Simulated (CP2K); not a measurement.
# NEXAFS of 1,2-azaborine from linear-response TDDFT, part 2 of 2

Where do the core excitations of 1,2-azaborine lie (N K edge), and which settings decide that?

CP2K 2026.2; core excitations of 1,2-azaborine by linear-response TDDFT with core-valence separation.

So far. Step 4 (GW2X correction, N K edge): Against PBEh(45%) in aug-cc-pVDZ, the leading line moves by +4.80 eV, to 401.53 eV. Step 5 (Another functional, N K edge): Against PBEh(45%) in aug-cc-pVDZ, the leading line moves by +2.32 eV, to 399.05 eV; the strength of N4's goes from 0.0325 to 0.0352. The next line of N4 over the strength cut lies 1.65 eV higher, against 1.88.

**6. Another basis, N K edge**

Level of this step: core excitations by linear-response TDDFT with core-valence separation, all-electron GAPW, PBEh(45%) (CP2K).

Changed: basis from aug-cc-pVDZ to pc-2.

run.inp reads:

```
&GLOBAL
  PROJECT mol
  RUN_TYPE ENERGY
  PRINT_LEVEL LOW
  PREFERRED_DIAG_LIBRARY SCALAPACK
&END GLOBAL
&FORCE_EVAL
  &DFT
    BASIS_SET_FILE_NAME EMSL_BASIS_SETS
    POTENTIAL_FILE_NAME POTENTIAL
    AUTO_BASIS RI_XAS MEDIUM
    CHARGE 0
    &MGRID
      CUTOFF 300
      REL_CUTOFF 50
      NGRIDS 5
    &END MGRID
    &QS
      METHOD GAPW
    &END QS
    &POISSON
      PERIODIC NONE
      PSOLVER WAVELET
    &END POISSON
    &SCF
      SCF_GUESS ATOMIC
      EPS_SCF 1.0E-07
      MAX_SCF 60
    &END SCF
    &XC
      &XC_FUNCTIONAL
        &HYB_GGA_XC_PBEH
          _BETA 0.45
        &END HYB_GGA_XC_PBEH
      &END XC_FUNCTIONAL
      &HF
        FRACTION 0.45
        &MEMORY
          MAX_MEMORY 6000
        &END MEMORY
      &END HF
    &END XC
    &XAS_TDP
      &DONOR_STATES
        DEFINE_EXCITED BY_INDEX
        ATOM_LIST 4
        STATE_TYPES 1s
        N_SEARCH 6
        LOCALIZE
      &END DONOR_STATES
      TAMM_DANCOFF T
      N_EXCITED 30
      GRID N 150 200
      &KERNEL
        RI_REGION 3
        &XC_FUNCTIONAL
          &HYB_GGA_XC_PBEH
            _BETA 0.45
          &END HYB_GGA_XC_PBEH
        &END XC_FUNCTIONAL
        &EXACT_EXCHANGE
          FRACTION 0.45
        &END EXACT_EXCHANGE
      &END KERNEL
    &END XAS_TDP
    &LOCALIZE
    &END LOCALIZE
  &END DFT
  &SUBSYS
    &CELL
      ABC 14 14 14
      PERIODIC NONE
    &END CELL
    &TOPOLOGY
      &CENTER_COORDINATES
      &END CENTER_COORDINATES
    &END TOPOLOGY
    &COORD
      C     1.164787   -0.786849    0.003846
      C    -0.121846   -1.387934    0.075668
      C    -1.249585   -0.603153    0.070412
      N    -1.148473    0.760388   -0.003316
      B     0.103694    1.470367   -0.078793
      C     1.325743    0.585380   -0.072408
      H     2.034051   -1.450523    0.010315
      H    -0.229484   -2.469440    0.134589
      H    -2.251786   -1.026795    0.123045
      H    -2.032322    1.263174   -0.001873
      H     0.062937    2.666266   -0.137235
      H     2.342282    0.979119   -0.124251
    &END COORD
    &KIND C
      BASIS_SET pc-2
      POTENTIAL ALL
    &END KIND
    &KIND N
      BASIS_SET pc-2
      POTENTIAL ALL
    &END KIND
    &KIND B
      BASIS_SET pc-2
      POTENTIAL ALL
    &END KIND
    &KIND H
      BASIS_SET pc-2
      POTENTIAL ALL
    &END KIND
  &END SUBSYS
&END FORCE_EVAL
```

Command:

```bash
$ OMP_NUM_THREADS=2 cp2k.psmp -i run.inp -o run.out
```

Numbers of over 12 decimals in the logs are rounded to 6 here.

The log of the run:

```text
 [... SCF ...]
 Total energy:                                              -235.497173
 [...]
  # Start of calculations for donor state of type 1s for atom   4 of kind N
    The following localized MO(s) have been associated with the donor state(s)
    based on the overlap with the components of a minimal STO basis:
                                             Spin   MO index     overlap(sum)
                                                1          1          0.99917
    The next best overlap for spin 1 is 0.00000 for MO with index    1
    Mulliken population analysis retricted to the associated MO(s) yields:
                                                  Spin  MO index     charge
                                                     1         1      1.000
    Calculations done:
    First singlet XAS excitation energy (eV):                396.320748
  !===========================================================================!
  !     End of TDDFPT driven X-rays absorption spectroscopy calculations      !
  !===========================================================================!
 ENERGY| Total FORCE_EVAL ( QS ) energy [hartree]           -235.497173
```

Run time: 2.1 min. Hardware: 2 threads of Arm Neoverse V1, shared host; peak memory 3.6 GiB.

Against PBEh(45%) in aug-cc-pVDZ, the leading line moves by -0.41 eV, to 396.32 eV; the strength of N4's goes from 0.0325 to 0.0340. The next line of N4 over the strength cut lies 2.03 eV higher, against 1.88.

```tsv
atom	energy (eV)	states	strength, one atom
N4 (bonded to B, C and H)	396.32	1	0.0340
	398.35	1	0.0184
	400.72	1	0.0016
	401.14	1	0.0040
```

**7. Scalar relativity, N K edge**

Changed: relativity from none to ZORA.

run.inp reads:

```
&GLOBAL
  PROJECT mol
  RUN_TYPE ENERGY
  PRINT_LEVEL LOW
  PREFERRED_DIAG_LIBRARY SCALAPACK
&END GLOBAL
&FORCE_EVAL
  &DFT
    BASIS_SET_FILE_NAME EMSL_BASIS_SETS
    POTENTIAL_FILE_NAME POTENTIAL
    AUTO_BASIS RI_XAS MEDIUM
    CHARGE 0
    &MGRID
      CUTOFF 300
      REL_CUTOFF 50
      NGRIDS 5
    &END MGRID
    &QS
      METHOD GAPW
    &END QS
    &POISSON
      PERIODIC NONE
      PSOLVER WAVELET
    &END POISSON
    &SCF
      SCF_GUESS ATOMIC
      EPS_SCF 1.0E-07
      MAX_SCF 60
    &END SCF
    &RELATIVISTIC
      METHOD ZORA
      ZORA_TYPE MP
      TRANSFORMATION ATOM
    &END RELATIVISTIC
    &XC
      &XC_FUNCTIONAL
        &HYB_GGA_XC_PBEH
          _BETA 0.45
        &END HYB_GGA_XC_PBEH
      &END XC_FUNCTIONAL
      &HF
        FRACTION 0.45
        &MEMORY
          MAX_MEMORY 6000
        &END MEMORY
      &END HF
    &END XC
    &XAS_TDP
      &DONOR_STATES
        DEFINE_EXCITED BY_INDEX
        ATOM_LIST 4
        STATE_TYPES 1s
        N_SEARCH 6
        LOCALIZE
      &END DONOR_STATES
      TAMM_DANCOFF T
      N_EXCITED 30
      GRID N 150 200
      &KERNEL
        RI_REGION 3
        &XC_FUNCTIONAL
          &HYB_GGA_XC_PBEH
            _BETA 0.45
          &END HYB_GGA_XC_PBEH
        &END XC_FUNCTIONAL
        &EXACT_EXCHANGE
          FRACTION 0.45
        &END EXACT_EXCHANGE
      &END KERNEL
    &END XAS_TDP
    &LOCALIZE
    &END LOCALIZE
  &END DFT
  &SUBSYS
    &CELL
      ABC 14 14 14
      PERIODIC NONE
    &END CELL
    &TOPOLOGY
      &CENTER_COORDINATES
      &END CENTER_COORDINATES
    &END TOPOLOGY
    &COORD
      C     1.164787   -0.786849    0.003846
      C    -0.121846   -1.387934    0.075668
      C    -1.249585   -0.603153    0.070412
      N    -1.148473    0.760388   -0.003316
      B     0.103694    1.470367   -0.078793
      C     1.325743    0.585380   -0.072408
      H     2.034051   -1.450523    0.010315
      H    -0.229484   -2.469440    0.134589
      H    -2.251786   -1.026795    0.123045
      H    -2.032322    1.263174   -0.001873
      H     0.062937    2.666266   -0.137235
      H     2.342282    0.979119   -0.124251
    &END COORD
    &KIND C
      BASIS_SET aug-cc-pVDZ
      POTENTIAL ALL
    &END KIND
    &KIND N
      BASIS_SET aug-cc-pVDZ
      POTENTIAL ALL
    &END KIND
    &KIND B
      BASIS_SET aug-cc-pVDZ
      POTENTIAL ALL
    &END KIND
    &KIND H
      BASIS_SET aug-cc-pVDZ
      POTENTIAL ALL
    &END KIND
  &END SUBSYS
&END FORCE_EVAL
```

The log of the run:

```text
 [... SCF ...]
 Total energy:                                              -235.575502
 [...]
  # Start of calculations for donor state of type 1s for atom   4 of kind N
    The following localized MO(s) have been associated with the donor state(s)
    based on the overlap with the components of a minimal STO basis:
                                             Spin   MO index     overlap(sum)
                                                1          1          0.98677
    The next best overlap for spin 1 is 0.00000 for MO with index    1
    Mulliken population analysis retricted to the associated MO(s) yields:
                                                  Spin  MO index     charge
                                                     1         1      0.986
    Calculations done:
    First singlet XAS excitation energy (eV):                397.269133
  !===========================================================================!
  !     End of TDDFPT driven X-rays absorption spectroscopy calculations      !
  !===========================================================================!
 ENERGY| Total FORCE_EVAL ( QS ) energy [hartree]           -235.575502
```

It took 99 s on 2 threads; peak memory 2.2 GiB.

Against PBEh(45%) in aug-cc-pVDZ, the leading line moves by +0.54 eV, to 397.27 eV.

**8. Another input, N K edge**

In this try the input is made faulty on purpose, to show what that does.

run.inp reads:

```
&GLOBAL
  PROJECT mol
  RUN_TYPE ENERGY
  PRINT_LEVEL LOW
  PREFERRED_DIAG_LIBRARY SCALAPACK
&END GLOBAL
&FORCE_EVAL
  &DFT
    BASIS_SET_FILE_NAME EMSL_BASIS_SETS
    POTENTIAL_FILE_NAME POTENTIAL
    AUTO_BASIS RI_XAS MEDIUM
    CHARGE 0
    &MGRID
      CUTOFF 300
      REL_CUTOFF 50
      NGRIDS 5
    &END MGRID
    &QS
      METHOD GAPW
    &END QS
    &POISSON
      PERIODIC NONE
      PSOLVER WAVELET
    &END POISSON
    &SCF
      SCF_GUESS RESTART
      EPS_SCF 1.0E-07
      MAX_SCF 60
    &END SCF
    &XC
      &XC_FUNCTIONAL
        &HYB_GGA_XC_PBEH
          _BETA 0.45
        &END HYB_GGA_XC_PBEH
      &END XC_FUNCTIONAL
      &HF
        FRACTION 0.45
        &MEMORY
          MAX_MEMORY 6000
        &END MEMORY
      &END HF
    &END XC
    &XAS_TDP
      &DONOR_STATES
        DEFINE_EXCITED BY_INDEX
        ATOM_LIST 4
        STATE_TYPES 1s
        N_SEARCH 6
        LOCALIZE
      &END DONOR_STATES
      TAMM_DANCOFF T
      N_EXCITED 2
      GRID N 150 200
      &KERNEL
        RI_REGION 3
        &XC_FUNCTIONAL
          &HYB_GGA_XC_PBEH
            _BETA 0.45
          &END HYB_GGA_XC_PBEH
        &END XC_FUNCTIONAL
        &EXACT_EXCHANGE
          FRACTION 0.45
        &END EXACT_EXCHANGE
      &END KERNEL
    &END XAS_TDP
    &LOCALIZE
    &END LOCALIZE
  &END DFT
  &SUBSYS
    &CELL
      ABC 14 14 14
      PERIODIC NONE
    &END CELL
    &TOPOLOGY
      &CENTER_COORDINATES
      &END CENTER_COORDINATES
    &END TOPOLOGY
    &COORD
      C     1.164787   -0.786849    0.003846
      C    -0.121846   -1.387934    0.075668
      C    -1.249585   -0.603153    0.070412
      N    -1.148473    0.760388   -0.003316
      B     0.103694    1.470367   -0.078793
      C     1.325743    0.585380   -0.072408
      H     2.034051   -1.450523    0.010315
      H    -0.229484   -2.469440    0.134589
      H    -2.251786   -1.026795    0.123045
      H    -2.032322    1.263174   -0.001873
      H     0.062937    2.666266   -0.137235
      H     2.342282    0.979119   -0.124251
    &END COORD
    &KIND C
      BASIS_SET aug-cc-pVDZ
      POTENTIAL ALL
    &END KIND
    &KIND N
      BASIS_SET aug-cc-pVDZ
      POTENTIAL ALL
    &END KIND
    &KIND B
      BASIS_SET aug-cc-pVDZ
      POTENTIAL ALL
    &END KIND
    &KIND H
      BASIS_SET aug-cc-pVDZ
      POTENTIAL ALL
    &END KIND
  &END SUBSYS
&END FORCE_EVAL
```

The log of the run:

```text
 [... SCF ...]
 Total energy:                                              -235.441833
 [...]
  # Start of calculations for donor state of type 1s for atom   4 of kind N
    The following localized MO(s) have been associated with the donor state(s)
    based on the overlap with the components of a minimal STO basis:
                                             Spin   MO index     overlap(sum)
                                                1          1          0.99166
    The next best overlap for spin 1 is 0.00000 for MO with index    1
    Mulliken population analysis retricted to the associated MO(s) yields:
                                                  Spin  MO index     charge
                                                     1         1      0.991
    Calculations done:
    First singlet XAS excitation energy (eV):                396.726047
  !===========================================================================!
  !     End of TDDFPT driven X-rays absorption spectroscopy calculations      !
  !===========================================================================!
 ENERGY| Total FORCE_EVAL ( QS ) energy [hartree]           -235.441833
```

Run time: 27 s. Hardware: 2 threads; peak memory 2.2 GiB; 46 s of CPU time.

The input has a fault: far too few excited states. Against PBEh(45%) in aug-cc-pVDZ, the leading lines stay where they were.

```tsv
atom	energy (eV)	states	strength, one atom
N4 (bonded to B, C and H)	396.73	1	0.0325
	398.61	1	0.0149
```

**9. The N K edge level by level**

```tsv
level	exact exchange (%)	N4 (eV)
PBEh(45%)	45	396.73
BHandHLYP	50	399.05
PBEh(45%) + GW2X	45	401.53
```

Leading lines.

**10. Summary of results**

```json
{"N 1s ionisation energy, PBEh(45%) + GW2X": "N4 406.16 eV", "N K edge, leading lines, PBEh(45%) + GW2X": "N4 401.53 eV"}
```

What this shows: ZORA raises the N K line by 0.54 eV in this basis. At the N K edge the leading line of N4 moves from 396.7 eV (PBEh(45%)) to 399.1 eV (BHandHLYP); with GW2X it lies at 401.5 eV (PBEh(45%)). Lines are vertical, at one geometry, with no vibrational structure. GW2X ionisation energies and lines can be off by 1 to 2 eV either way, and a good line position may hide errors that cancel. These values hold no scalar relativity, about 0.2 eV for N 1s. Rydberg lines, and the discretised continuum above threshold, depend on the basis and the box.

[Banner, clock and machine lines of the logs are left out without a mark of their own.]

[Logs are printed without paths, hosts, clocks, repeated set-up lines and the standing remarks that a program may print on its own settings, such as how far it seeks lower states.]

[Hosts, paths, dates, database ids (printed as entryN), source tags and the programs' standing remarks are cut or masked in the printed files.]
